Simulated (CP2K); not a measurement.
Consider fluoride dihydrate at its PBE geometry (Å).

```xyz
7

F    -0.0418    0.2972    0.0034
O    -1.1130   -0.0607   -2.2234
O     1.1158    0.1191    2.2264
H    -1.9293   -0.5045   -1.9494
H    -0.6395    0.0982   -1.3141
H     0.6084    0.1981    1.3276
H     1.9994   -0.1473    1.9295
```

Method: CP2K XAS_TDP, all-electron GAPW, PBEh(45%), aug-cc-pVDZ, TDA, no relativity.

Predict the bright core excitations at the F K edge.

Leading lines: F1 681.98 eV. The leading line of an atom is its first one with 35 % of the strongest within 2.5 eV of its lowest line over the strength cut. 

The first six lines of each atom computed with a strength over 0.0015:

| atom | energy (eV) | states | strength, one atom |
| --- | --- | --- | --- |
| F1 (takes 2 H bonds) | 680.08 | 1 | 0.0021 |
|  | 681.98 | 1 | 0.0068 |
|  | 682.42 | 1 | 0.0059 |
|  | 682.97 | 1 | 0.0021 |
|  | 683.79 | 1 | 0.0092 |
|  | 684.67 | 1 | 0.0042 |

Lines are vertical, at one geometry, with no vibrational structure. Without a correction of the core level, line positions, and the gaps between valence and Rydberg lines, follow the share of exact exchange. These values hold no scalar relativity, about 0.7 eV for F 1s. Rydberg lines, and the discretised continuum above threshold, depend on the basis and the box. This is one low-energy arrangement of the cluster, relaxed without a dispersion correction; others exist. The ion (charge -1) is isolated, with no counter-ion or solvent. In an isolated anion many lines lie above the ionisation threshold and are held only by the finite basis.

The run (CP2K, core-level spectrum, PBEh(45%), all-electron, FH4O2, 7 atoms, charge -1, basis aug-cc-pVDZ) took 32 s on 2 threads of Arm Neoverse V2, shared host.

[Banner, clock and machine lines of the logs are left out without a mark of their own.]

[Logs are printed without paths, hosts, clocks, repeated set-up lines and the standing remarks that a program may print on its own settings, such as how far it seeks lower states.]

[Hosts, paths, dates, database ids (printed as entryN), source tags and the programs' standing remarks are cut or masked in the printed files.]
